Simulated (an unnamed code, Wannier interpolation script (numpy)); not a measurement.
# Spin Hall response of honeycomb InBi sheet capped with H on both sides, part 2 of 2

How well does honeycomb InBi sheet capped with H on both sides turn a charge current into a spin current?

unnamed code; PBE, plane waves, spinors with spin–orbit coupling; Wannier interpolation.

So far. Step 4 (The state with spin–orbit coupling): The run, held to time reversal, converged; its Fermi energy lies at -2.11 eV on this program's zero. Step 5 (Topological invariants): The Z₂ index is 1: the filled bands are those of a quantum spin Hall system, with protected edge states across the direct gap.

## 6. Wannier functions

Level of this step: PBE plane-wave DFT on spinors with spin-orbit coupling, norm-conserving fully relativistic potentials; Wannier functions (unnamed code).

Hall sums need up to millions of k-points, far too many to solve directly. Wannier functions carry the Hamiltonian from a coarse mesh to any point. States in the frozen window are kept exactly on the mesh, and the wide outer window gives the s and p orbitals states to project on.

Trial orbitals: In 5s, In 5p, Bi 6s, Bi 6p and H 1s (20 spinor functions). The windows are counted from the Fermi energy of the run before: outer to 10.9 eV above it, frozen to 3.1 eV.

input.yaml reads:

```yaml
crystal:
  lattice:
    - [4.9012107559, 0.0, 0.0]
    - [-2.450605378, 4.2445730239, 0.0]
    - [0.0, 0.0, 17.12]
  atoms:
    - { symbol: In, position: [0.3333333333, 0.6666666667, 0.525490123] }
    - { symbol: Bi, position: [0.6666666667, 0.3333333333, 0.4757278919] }
    - { symbol: H, position: [0.3333333333, 0.6666666667, 0.6277760084] }
    - { symbol: H, position: [0.6666666667, 0.3333333333, 0.3710059666] }
kpoints:
  mp_grid: { grid: [5, 5, 1] }
scf:
  occupations: { method: fermi_dirac, width: 0.05 }
  n_extra_bands: 12
  max_iter: 120
hamiltonian:
  xc: pbe
  pseudopotentials: { kind: nc_fr }
magnetization:
  noncollinear: true
  spin_orbit: true
basis:
  ecutwfc: 780.0
checkpoint:
  read: ck
  post_process_only: true
output:
  wannier:
    kmesh: [3, 3, 1]
    projections:
      - { species: In, l: s, shell: 5 }
      - { species: In, l: p, shell: 5 }
      - { species: Bi, l: s, shell: 6 }
      - { species: Bi, l: p, shell: 6 }
      - { species: H, l: s, shell: 1 }
    seedname: w
    disentanglement: { window: [-13.29, 8.76], frozen_window: [-13.29, 1.04] }
```

Launch:

```console
$ dft run input.yaml --threads 4 --pin off --max-ram 10240MiB --backend cpu --events-out ev --progress --plain --runs-dir out
```

Numbers of over 12 decimals in the logs are rounded to 6 here.

Output:

```text
[...]
Crystal: 4 atoms, lattice volume = 356.157 Å³
Basis set: ecut = 780 eV, 17609 PW (Γ)
Bands: 42, of which v1, the nominal top of the filled ones, is band 30 counted from 1 (29 counted from 0)
Symmetry: 6 space group operations + 6 with time reversal
[...]
k-points: 5 of 25 (time reversal used)
Projection manifold: j_resolved (fully-relativistic pseudo-atomic orbitals)
[...]
SCF 1: post-processed at a frozen density
[...]
the Wannier pass solved 5 of the 9 points of its mesh, and has the states at the others by symmetry: states obtained by the crystal's operations at points that were solved too leave a residual of 7.46e-14 eV (read by the count's bands and the next), within 6.67e-6 eV
[...]
post-processed at a frozen density (a non-self-consistent diagonalisation pass)
Frozen density: held to its close (this run's Kohn–Sham map moves it by 0.996 times the closing residual that it is held to, a close tighter than 2.5e-8 e/Å³ being held as that figure; up to 4 times is held)
Magnetization: |M| = 0.0000 μB,  M = (+0.0000, +0.0000, +0.0000) μB
Absolute magnetization: 0.0000 μB (∫|m|)
  site 0: m = (+0.0000, +0.0000, +0.0000) μB, |m| = 0.0000 μB  (R = 0.72 Å)
  site 1: m = (+0.0000, +0.0000, +0.0000) μB, |m| = 0.0000 μB  (R = 0.74 Å)
  site 2: m = (+0.0000, +0.0000, +0.0000) μB, |m| = 0.0000 μB  (R = 0.72 Å)
  site 3: m = (+0.0000, +0.0000, +0.0000) μB, |m| = 0.0000 μB  (R = 0.74 Å)
Free energy (F): -4059.572431 eV
[...]
Internal energy: -4059.570708 eV  (E = F + TS)
E sigma→0 (E₀):  -4059.571570 eV
Entropy (-TS):   -0.001724 eV (-0.431 meV/atom)
Fermi energy:    -2.105418 eV
[...]
--- Band table (eV; the first three rows and the last of 5) ---
  k-point 0: bands = [... 26 lower, -3.1458, -3.1458, -2.2468, -2.2468, -1.9641, -1.9641, 0.9053, 0.9053, ... 8 higher]
  k-point 1: bands = [... 26 lower, -4.0262, -3.8428, -2.9289, -2.8939, -0.8320, -0.7650, 0.7880, 0.8762, ... 8 higher]
  k-point 2: bands = [... 26 lower, -4.3671, -4.2249, -3.3958, -3.3905, -0.8069, -0.7848, 0.9427, 0.9860, ... 8 higher]
  k-point 4: bands = [... 26 lower, -4.5493, -4.2880, -4.0361, -3.8910, 0.1553, 0.4634, 0.9307, 1.4043, ... 8 higher]
```

It took 52 s on 4 threads of Intel Xeon Platinum 8488C (Sapphire Rapids), shared host; peak memory 2.8 GiB.

The run wrote the overlaps, projections and energies for the next step.

## 7. Sums over the zone

Now the model is summed over the zone. Several meshes show the convergence; the finer ones use the symmetry of the state to skip equivalent points.

A script picks the subspace from the projections, lowers the spread by a short descent, and takes spin and orbital operators from the orthonormalised projections. Pairs of states closer than 0.02 eV are damped in the spin and orbital sums (the key broadening serves the optics alone). Meshes are rounded to multiples of the Wannier mesh, and the results are averaged over the point group, which imposes its zeros and equalities. The tops of the windows are set anew from the energies on the Wannier mesh. The cell holds 17.1 Å along the normal, vacuum included. Logs give S/cm of that cell; tables and results give the sheet's conductance, and components with a current or field along the normal have no meaning.

berry.in reads:

```
seed = w
model = projections
fermi_energy = -2.10542
temperature = 100
threads = 4
meshes = 39 39 1  81 81 1  123 123 1
reduce_mesh = true
outer_window = -13.29 8.58
frozen_window = -13.29 1.04
subspace_iterations = 15
spread_steps = 150
start = atomic
broadening = 0.05
plane = -0.5 -0.5 -0.0  1 0 0  0 1 0
plane_points = 61
bands_file = bands.tsv
path = 0 0 0  0.5 0 -0  0.33333333 0.33333333 -0  0 0 0
check_window = 1.64
```

Launch:

```console
$ python berry.py berry.in
```

Output:

```text
Wannier interpolation of Berry-phase quantities

 bands 74, functions 20, k-points 9 (3 3 1), neighbours 8
 states in the outer window: 48 to 53; frozen: 12 to 14
 subspace: Omega_I = 37.5588 A^2 after 15 iterations; least singular value of the projections 3.66e-01; spread descent 40 steps; share on the trial orbitals 0.9711
 total spread 45.2246 A^2
   n      centre (A)                     spread (A^2)
   1    0.0000    3.5139    9.3225     2.4957
   2    0.0000    3.5139    9.3225     2.4957
   3    0.0000    2.8459    7.9972     2.4782
   4    0.0000    2.8459    7.9972     2.4782
   5    0.0000    3.0720    9.1148     3.2839
   6    0.0000    3.0720    9.1148     3.2839
[...]
sums are averaged over 12 operations of the point group (6 with time reversal)

 bands on the path within 1.64 eV of the Fermi level: miss against the run's own, r.m.s. 52.2 meV, largest 205 meV (264 levels)
 model ready after 0 s

 anomalous Hall conductivity at the Fermi level (S/cm)
   mesh            T = 0: yz          zx          xy    |  T: yz          zx          xy       seconds   points summed
   39   39    1          0.0         0.0         0.0  |         0.0         0.0         0.0       0.3      1521
   81   81    1          0.0         0.0         0.0  |         0.0         0.0         0.0       0.2       675
  123  123    1          0.0         0.0         0.0  |         0.0         0.0         0.0       0.3      1449
 mesh 39 39 1: spin Hall z:xy x:yz y:zx     225.2      -1.5       2.6; orbital     -66.3     -11.1    -148.3; Nernst   0.000   0.000   0.000
 mesh 81 81 1: spin Hall z:xy x:yz y:zx     230.9      -1.3       2.9; orbital     -52.4     -11.1    -144.2; Nernst   0.000   0.000   0.000
 mesh 123 123 1: spin Hall z:xy x:yz y:zx     231.2      -1.3       2.9; orbital     -52.2     -11.1    -144.1; Nernst   0.000   0.000   0.000
 largest part removed by the averaging on the shifted mesh 39 39 1 (noise of model and mesh): ahc 0, shc 1, ohc 23

 at the Fermi level, T = 100 K: states below 10.000, density of states 0.000 /eV a cell
[...]
plasma energies xx yy zz (eV):    0.000    0.000    0.000
[...]
spin Hall conductivity ((hbar/e) S/cm); rows current, columns field
   x       -12.9        0.0        0.0
             0.0       12.9       -1.3
             0.0       -2.9        0.0
   y         0.0       12.9        1.3
            12.9        0.0        0.0
             2.9        0.0        0.0
   z         0.0      231.2        0.0
          -231.2        0.0        0.0
             0.0        0.0        0.0
 orbital (atom-centred) Hall conductivity ((hbar/e) S/cm); rows current, columns field
   x       -74.5        0.0        0.0
             0.0       74.5      -11.1
             0.0      144.1        0.0
   y         0.0       74.5       11.1
            74.5        0.0        0.0
          -144.1        0.0        0.0
   z         0.0      -52.2        0.0
            52.2        0.0        0.0
             0.0        0.0        0.0
[...]
curvature map on 61 x 61 points: largest |Omega| x y z (A^2)        3.3        3.0       34.2

 done after 2 s
```

The job ended after 2.3 s (4 threads; peak memory 0.1 GiB).

The model misses the run's bands near the Fermi energy by more than 50 meV r.m.s. or 400 meV, so its sums are not taken as properties.

Numbers from this step:

```
least singular value of the projections            : 0.3656
miss along the path near the Fermi energy, r.m.s.  : 0.05222 eV
miss along the path near the Fermi energy, largest : 0.2051 eV
```

## 8. Results

| Quantity | Value |
| --- | --- |
| Hall conductivities | none obtained |

**Reading.** No Hall value is taken from this chain: the model missed its limits, as told above.

[Logs and program files are shortened in this print: banners, set-up blocks, solver, clock and traceback lines can be left out without a mark of their own.]

[Logs are printed without paths, hosts, clocks, repeated set-up lines and the standing remarks that a program may print on its own settings, such as how far it seeks lower states.]

[Hosts, paths, dates, database ids (printed as entryN), source tags and the programs' standing remarks are cut or masked in the printed files.]

[Where a cell is said to come from a database of computed structures, the database is the Materials Project.]

[Lattice constants of own cells that a recipe calls measured were typed without a cited source.]
